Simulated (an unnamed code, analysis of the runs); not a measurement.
# linear Os-I chain: one bond drawn out, part 3 of 3

How fast does the current decay across a gap in a linear Os-I chain?

unnamed code; DFT PBE, plane waves, PAW; relaxation of a chain's period (the session's first sound run).

So far, conductance of the junction (G₀): step 4 (transmission between the leads, stretch of the bond -0.2 Å …) 1.56; step 9 (stretch of the bond 1.8 Å, k-mesh 1×1×4) 0.0130; step 11 (stretch of the bond 2.5 Å, k-mesh 1×1×4) 0.00160; step 12 (stretch of the bond 3.3 Å, k-mesh 1×1×4) 1.5e-4; step 13 (stretch of the bond 4.2 Å, k-mesh 1×1×4) 1.0e-5.

In doubt: warnings of the run leave room for a lower electronic state, so energies may not be the lowest and differences between runs may mislead.

## (14) Side by side

Times are for 4 threads of Intel Xeon Platinum 8488C (Sapphire Rapids), shared host. The runs compared:

```csv
no.,stretch of the bond (Å),conductance at 300 K (G₀),time,memory (GiB)
1,-0.2,1.561,2 min,4.4
2,0.3,1.168,2.1 min,3.9
3,0.7,0.4798,2.1 min,4.0
4,1.2,0.08375,2.4 min,4.0
5,1.8,0.01296,3.3 min,4.6
6,2.5,0.001596,3.9 min,4.7
7,3.3,1.51e-4,4.1 min,4.8
8,4.2,1.01e-5,4.1 min,4.9
```

The runs together, line spin up. Table of transmission, spin up by energy, zero at the Fermi level:

```csv
energy (eV),-0.2,0.3,1.2,1.8,3.3,4.2
-2.000,0.609,0,0,0,0,0
-1.790,1.51,1.24,0.0343,0.00418,3.1e-5,8.6e-7
-1.615,1.78,1.71,0.0859,0.0102,7.7e-5,6.3e-6
-1.405,1.84,1.77,0.232,0.0292,2.3e-4,1.7e-5
-1.230,1.88,1.81,0.315,0.0472,4.2e-4,2.3e-5
-1.195,1.88,1.82,0.311,0.0479,4.4e-4,2.4e-5
-0.985,1.90,1.85,0.243,0.0394,3.9e-4,2.5e-5
-0.915,1.91,1.86,0.225,0.0365,3.7e-4,2.4e-5
-0.845,1.91,1.85,0.214,0.0345,3.6e-4,2.4e-5
-0.810,1.91,1.85,0.209,0.0338,3.5e-4,2.4e-5
-0.600,1.88,1.75,0.188,0.0306,3.4e-4,2.3e-5
-0.390,1.81,1.50,0.126,0.0212,2.5e-4,1.9e-5
-0.215,1.67,1.17,0.0693,0.0119,1.5e-4,1.3e-5
-0.005,1.25,0.698,0.0317,0.00553,7.5e-5,5.7e-6
0.205,0,0.185,0,0,0,1.9e-6
0.415,0,0,0,0,0,0
0.590,0.484,0.257,0.0267,0.00834,3.8e-4,1.9e-5
0.800,0.752,0.667,0.0965,0.0309,0.00151,2.5e-4
1.010,0.842,0.784,0.157,0.0537,0.00292,5.3e-4
1.185,0.881,0.833,0.203,0.0732,0.00438,8.1e-4
1.395,0.909,0.867,0.252,0.0966,0.00649,0.00124
1.605,0.927,0.889,0.294,0.119,0.00903,0.00178
1.815,0.938,0.902,0.327,0.140,0.0120,0.00250
```

## (15) The trend

This step: exponential fit of the tunnelling conductance (analysis of the runs above).

A straight line through the logarithm tests for exponential decay.

The conductance of the junction by stretch of one bond:

```csv
stretch of one bond (Å),conductance of the junction (G₀)
1.800,0.0130
2.500,0.00160
3.300,1.5e-4
4.200,1.0e-5
```

Least-squares line through the logarithm of the conductance of the junction (ln values against stretch of one bond). The fit:

```csv
slope,intercept,r.m.s. residual,points
-2.979,1.016,0.009989,4
```

By hand, from the two widest gaps: β = ln(1.5e-4 / 1.0e-5) / 0.9 Å = 3.01 per Å. With G ∝ exp(−2κd), κ = 1.503 Å⁻¹, and a flat barrier of ħ²κ²/2m = 3.81 eV·Å² × κ² = 8.60 eV would give it.

## (16) A repeat with changed settings

This step: DFT PBE, plane waves, PAW; transmission of a junction in a chain; changed: magnetization = {"spin_polarized": true, "spin_orbit": true}, hamiltonian.pseudopotentials = {"kind": "nc"}, scf.max_iter = 100 (unnamed code).

The input of the transmission run (1.2 Å) is made doubtful on purpose.

input.yaml

```yaml
crystal:
  lattice:
    - [7.5, 0.0, 0.0]
    - [0.0, 7.5, 0.0]
    - [0.0, 0.0, 31.1432135565]
  atoms:
    - { symbol: Os, position: [0.5, 0.5, 0.0], spin: 1.62 }
    - { symbol: I, position: [0.5, 0.5, 0.080122361] }
    - { symbol: Os, position: [0.5, 0.5, 0.160244722], spin: 1.62 }
    - { symbol: I, position: [0.5, 0.5, 0.240367083] }
    - { symbol: Os, position: [0.5, 0.5, 0.320489444], spin: 1.62 }
    - { symbol: I, position: [0.5, 0.5, 0.400611805] }
    - { symbol: Os, position: [0.5, 0.5, 0.519265835], spin: 1.62 }
    - { symbol: I, position: [0.5, 0.5, 0.599388195] }
    - { symbol: Os, position: [0.5, 0.5, 0.679510556], spin: 1.62 }
    - { symbol: I, position: [0.5, 0.5, 0.759632917] }
    - { symbol: Os, position: [0.5, 0.5, 0.839755278], spin: 1.62 }
    - { symbol: I, position: [0.5, 0.5, 0.919877639] }
magnetization:
  spin_polarized: true
  spin_orbit: true
kpoints:
  mp_grid: { grid: [1, 1, 4] }
scf:
  occupations: { method: fermi_dirac, width: 0.05 }
  max_iter: 100
hamiltonian:
  xc: pbe
  pseudopotentials: { kind: nc }
output:
  transmission:
    e_range: [-2, 2]
    de: 0.035
    kmesh: [1, 1]
    reduced_basis: true
    leads: [[10, 0]]
  dos: { projected: true, e_range: [-4, 3] }
  write_potential: true
  write_density: true
  volumetric_format: npy
```

The run is started by

```bash
> dft run input.yaml --threads 4 --pin off --max-ram 8192MiB --backend cpu --events-out ev --progress --plain --runs-dir out
```

It took 0.02 s on 4 threads of Intel Xeon Platinum 8488C (Sapphire Rapids), shared host; peak memory 0.043 GiB.

The input was rejected at the start.

The program's message: “Error: 2 input errors — fix all and re-run”

The change that led to it: magnetization and hamiltonian.pseudopotentials = {"kind": "nc"}.

## (17) The same system on other settings: basis.ecutrho_ratio = 9 and basis.ecutwfc = "600 eV"

This step: DFT PBE, plane waves, PAW; transmission of a junction in a chain; changed: basis.ecutrho_ratio = 9, basis.ecutwfc = "600 eV" (unnamed code).

The atoms of the transmission run (1.2 Å) are kept and the input is varied, to see whether the result depends on it.

input.yaml: that of step 16 with these lines changed.

```diff
@@ -20,3 +20,2 @@
   spin_polarized: true
-  spin_orbit: true
 kpoints:
@@ -25,6 +24,4 @@
   occupations: { method: fermi_dirac, width: 0.05 }
-  max_iter: 100
 hamiltonian:
   xc: pbe
-  pseudopotentials: { kind: nc }
 output:
@@ -40 +37,4 @@
   volumetric_format: npy
+basis:
+  ecutrho_ratio: 9
+  ecutwfc: "600 eV"
```

The job ended after 5.6 min (4 threads; peak memory 6.9 GiB).

This step gave:

| Quantity | Value |
| --- | --- |
| energy at zero smearing | -113349.9159 eV |
| total moment | 16.05 μB |
| absolute moment | 16.37 μB |
| transmission at the energy nearest the Fermi level, spin up | 0.03159 |
| transmission at the energy nearest the Fermi level, spin down | 0.1355 |
| channels at the energy nearest the Fermi level, spin down | 2 |
| step of the lead's Hamiltonian | 231.9 meV |
| conductance of the lead as this run defines it | 2.170 G₀ |
| conductance of the junction | 0.08367 G₀ |

Transmission against energy, zero at the Fermi level:

```csv
energy (eV),spin up,spin down
-2.000,0,0
-1.790,0.0343,0
-1.615,0.0859,0
-1.405,0.232,0
-1.230,0.316,0
-1.195,0.312,0
-0.985,0.242,0
-0.810,0.209,0.00658
-0.600,0.188,0.0232
-0.390,0.126,0.123
-0.215,0.0692,0.0969
-0.005,0.0316,0.135
0.205,0,0.162
0.415,0,0.194
0.590,0.0268,0.250
0.800,0.0965,0.469
0.905,0.128,0.647
1.010,0.157,0.393
1.185,0.203,0.357
1.395,0.252,0.371
1.605,0.294,0.373
1.815,0.327,0.375
```

Site moment by atom:

```csv
atom,site moment (μB)
Os1,1.26
I2,-0.02
Os3,1.39
I4,0.06
Os5,2.10
I6,0.09
Os7,2.59
I8,0.15
Os9,2.01
I10,0.07
Os11,1.66
I12,0.02
```

It took 5.6 min against 2.4 min for the run it varies, and the conductance is 0.0837 G₀ against 0.0837 G₀.

The total moment, absolute moment, transmission at the energy nearest the Fermi level, spin up and transmission at the energy nearest the Fermi level, spin down stay within 0.2 % plus 0.001 of the run it varies.

## (18) What came out

```yaml
conductance_bond_stretched_by_minus_0p2_a: 1.56 G₀
conductance_bond_stretched_by_0p3_a: 1.17 G₀
conductance_bond_stretched_by_0p7_a: 0.480 G₀
conductance_bond_stretched_by_1p2_a: 0.0837 G₀
conductance_bond_stretched_by_1p8_a: 0.0130 G₀
conductance_bond_stretched_by_2p5_a: 0.00160 G₀
conductance_bond_stretched_by_3p3_a: 1.5e-4 G₀
conductance_bond_stretched_by_4p2_a: 1.0e-5 G₀
mean_slope_of_ln_g_over_the_4_widest_gaps: 2.98 per Å, one decade in 0.77 Å
```

In words: The conductance falls from 1.56 G₀ to 1.0e-5 G₀ as the bond goes from -0.2 to 4.2 Å of stretch. If the last points tunnel through a flat barrier, the slope of 2.98 per Å, fitted over the 4 widest gaps, answers to an apparent barrier of 8.5 eV; this is no work function, since the chain's confinement and orbital character enter. The other bonds were kept at the relaxed length, so the jump to contact of a real chain is absent. Transport is coherent and elastic here: the atoms are frozen, so scattering by vibrations plays no part. Spin-orbit coupling is left out, which matters for the bands of heavy atoms. No search over magnetic orders was made; another may lie lower. In 9 runs the program finds the step of the lead's Hamiltonian too large, so longer leads may change the transmission. One term of the program's error estimate for a conductance, of a junction or of the perfect wire, reaches 124 % in this session. The program warns that another magnetic order came up in at least one run, so relaxation and transmission may not share one magnetic state, and it may not be the lowest. Conductances of a perfect chain off the multiples of half a G0 come from band edges within the thermal window; the square box also splits pairs of bands that an isolated chain keeps degenerate, which moves such edges.

[Logs are printed without paths, hosts, clocks, repeated set-up lines and the standing remarks that a program may print on its own settings, such as how far it seeks lower states.]

[Hosts, paths, dates, database ids (printed as entryN), source tags and the programs' standing remarks are cut or masked in the printed files.]
